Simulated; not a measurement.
Planning a GW calculation on Te2Pd (1T monolayer).

The cell holds 3 atoms: 1 Pd and 2 Te. Cell: a = 3.971 Å, b = 3.971 Å, c = 28.600 Å, α = 90.0°, β = 90.0°, γ = 120.0°. Vacuum lies along c.

```xyz
3
Lattice="3.9710 0.0000 0.0000 -1.9855 3.4390 0.0000 0.0000 0.0000 28.6000" Properties=species:S:1:pos:R:3
Pd    0.0000    0.0000   14.3000
Te    0.0000    2.2927   15.6605
Te    1.9855    1.1463   12.9395
```

The structure was relaxed with PBEsol. The runs that relaxed it are not among those shown. Spin-orbit coupling is left out unless a run names it. PAW set soft_2, made with PBE.

Runs so far (start PBEsol, default PAW files, 6×6×1 mesh). Times are wall times on 4 threads of Arm Neoverse V1, shared host, good to a factor of about two.

| bands summed | cutoff (eV) | gap on the mesh (eV) | time |
| --- | --- | --- | --- |
| 110 | 21 | 0.612 | 21 s |
| 266 | 42 | 0.794 | 56 s |
| 544 | 70 | 0.875 | 3.7 min |

**Question.** What should the next rung give, with 979 bands and screening to 105 eV, and where is the limit?

The error falls about as one over the bands when the cutoff rises with them. A line through the two highest rungs given predicts 0.909 eV; the run gave 0.908 eV, close to it. The two highest rungs put the limit near 0.950 eV, the pair below near 0.952 eV; their difference is a rough measure of what is unsettled in bands and cutoff; the mesh is a separate error.

The 6×6×1 mesh misses a band edge: on 9×9×1 the PBEsol gap is 0.23 eV, so these values are not the fundamental gap, which lies some 0.24 eV lower. Limits: not at the basis limit; coarse mesh for a sheet; no spin polarisation; d states lean on the start; no spin-orbit coupling.

[Paths, hosts, dates, memory and timing lines, banners, echoed tables and standing remarks are left out of the program output.]

[Logs are printed without paths, hosts, clocks, repeated set-up lines and the standing remarks that a program may print on its own settings, such as how far it seeks lower states.]

[Runs of the session that timed out or met a known fault of the program may be left out.]

[Cells called generated may have been cut or substituted from an entry of the Crystallography Open Database or the Materials Project.]

[Hosts, paths, dates, database ids (printed as entryN), source tags and the programs' standing remarks are cut or masked in the printed files.]
